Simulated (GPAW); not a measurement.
Records of electronic-structure calculations.

```
A Rh chain with two B atoms in line: relaxation, then transmission at several le
1.0
     9.00000    0.00000    0.00000
     0.00000    9.00000    0.00000
     0.00000    0.00000   39.85680
Rh B
16 2
Direct
  0.50000 0.50000 0.02885
  0.50000 0.50000 0.08656
  0.50000 0.50000 0.14427
  0.50000 0.50000 0.20197
  0.50000 0.50000 0.25968
  0.50000 0.50000 0.31739
  0.50000 0.50000 0.37509
  0.50000 0.50000 0.43406
  0.50000 0.50000 0.56594
  0.50000 0.50000 0.62491
  0.50000 0.50000 0.68261
  0.50000 0.50000 0.74032
  0.50000 0.50000 0.79803
  0.50000 0.50000 0.85573
  0.50000 0.50000 0.91344
  0.50000 0.50000 0.97115
  0.50000 0.50000 0.47948
  0.50000 0.50000 0.52052
# method: GPAW LCAO, PAW setups; Landauer transmission from Green's functions with principal layers (ASE), zero bias (and 2 further levels or steps)
# program: GPAW 26.7.0
# settings of one run: DZP basis, PBE, grid spacing 0.2 Å, smearing width 0.1 eV, energies (-2, 2, 0.025) eV, broadening 0.0001 eV, 1×1×2 SCF mesh, 10 k-points along the leads, period 11.5 Å, temperature 300 K, bias (0.1, 0.2, 0.5, 1, 1.5, 2) V
# cost: 7 runs, 32 min in all on 1 thread of Arm Neoverse V2, shared host (the runs of this entry)
# notes: The leads kept an estimated spacing and the cell its length, so the junction may be under some tension or compression. The geometry comes from the orbital basis, which tends to overbind, and kept the symmetry of the start, so a structure of lower symmetry may lie lower. The run had no spin polarisation, so a magnetic state, which chains and small molecules with open shells often have, wasn’t tested. The currents use the zero-bias T(E) throughout, which holds only while the bias is small against the distance to the nearest feature.
# conductance: 1.60 G₀
# transmission at the Fermi level, mean of the spins: 1.60
```

[Logs are printed without paths, hosts, clocks, repeated set-up lines and the standing remarks that a program may print on its own settings, such as how far it seeks lower states.]

[Hosts, paths, dates, database ids (printed as entryN), source tags and the programs' standing remarks are cut or masked in the printed files.]
